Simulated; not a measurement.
Entries from a set of simulations; values are calculated unless marked as measured.

```cif
data_ba2zr3o8
_symmetry_space_group_name_H-M 'P 1'
_symmetry_Int_Tables_number 1
_cell_length_a 4.1900
_cell_length_b 4.1900
_cell_length_c 26.3800
_cell_angle_alpha 90.000
_cell_angle_beta 90.000
_cell_angle_gamma 90.000
_cell_volume 463.13
loop_
_atom_site_label
_atom_site_type_symbol
_atom_site_fract_x
_atom_site_fract_y
_atom_site_fract_z
_atom_site_occupancy
Zr1 Zr 0.50000 0.50000 0.34117 1
O2 O 0.00000 0.50000 0.34117 1
O3 O 0.50000 0.00000 0.34117 1
Ba4 Ba 0.00000 0.00000 0.42058 1
O5 O 0.50000 0.50000 0.42058 1
Zr6 Zr 0.50000 0.50000 0.50000 1
O7 O 0.00000 0.50000 0.50000 1
O8 O 0.50000 0.00000 0.50000 1
Ba9 Ba 0.00000 0.00000 0.57942 1
O10 O 0.50000 0.50000 0.57942 1
Zr11 Zr 0.50000 0.50000 0.65883 1
O12 O 0.00000 0.50000 0.65883 1
O13 O 0.50000 0.00000 0.65883 1
_calc_subject 'Converging the field response of a BaZrO3 (001), ZrO2 faces film'
_calc_method 'plane-wave DFT, PBE, built-in PAW (and 4 further levels or steps)'
_calc_program 'unnamed code'
_calc_settings_of_one_run 'compound BaZrO3, prototype perovskite, face (001), ZrO2 faces, units 2, setting first choice'
_calc_cost '21 runs, 6.1 min in all on 4 threads of Intel Xeon Platinum 8488C (Sapphire Rapids), shared host (the runs of this entry)'
_calc_notes 'The program’s warnings: xc potential rough in thin density. The film is symmetric and its atoms are held, so the dipole is the electronic response to the field alone. Times of a few seconds on a shared host rank the settings only roughly.'
_calc_equivalent_conductor_thickness_first_choice '9.073 Å'
_calc_equivalent_conductor_thickness_cutoff_600_ev '9.074 Å'
_calc_equivalent_conductor_thickness_mesh_1x1 '10.50 Å'
_calc_equivalent_conductor_thickness_vacuum_26_a '9.073 Å'
_calc_equivalent_conductor_thickness_lda_dft_paw_420_ev '9.080 Å'
_calc_equivalent_conductor_thickness_r2scan_dft_paw_500_ev '8.878 Å'
```

[Logs are printed without paths, hosts, clocks, repeated set-up lines and the standing remarks that a program may print on its own settings, such as how far it seeks lower states.]

[Hosts, paths, dates, database ids (printed as entryN), source tags and the programs' standing remarks are cut or masked in the printed files.]

[Maps of the electrostatic potential energy from the program leave out the sawtooth potential of an applied field or a dipole correction, so their vacuum need not be flat; planar profiles and work functions include it.]
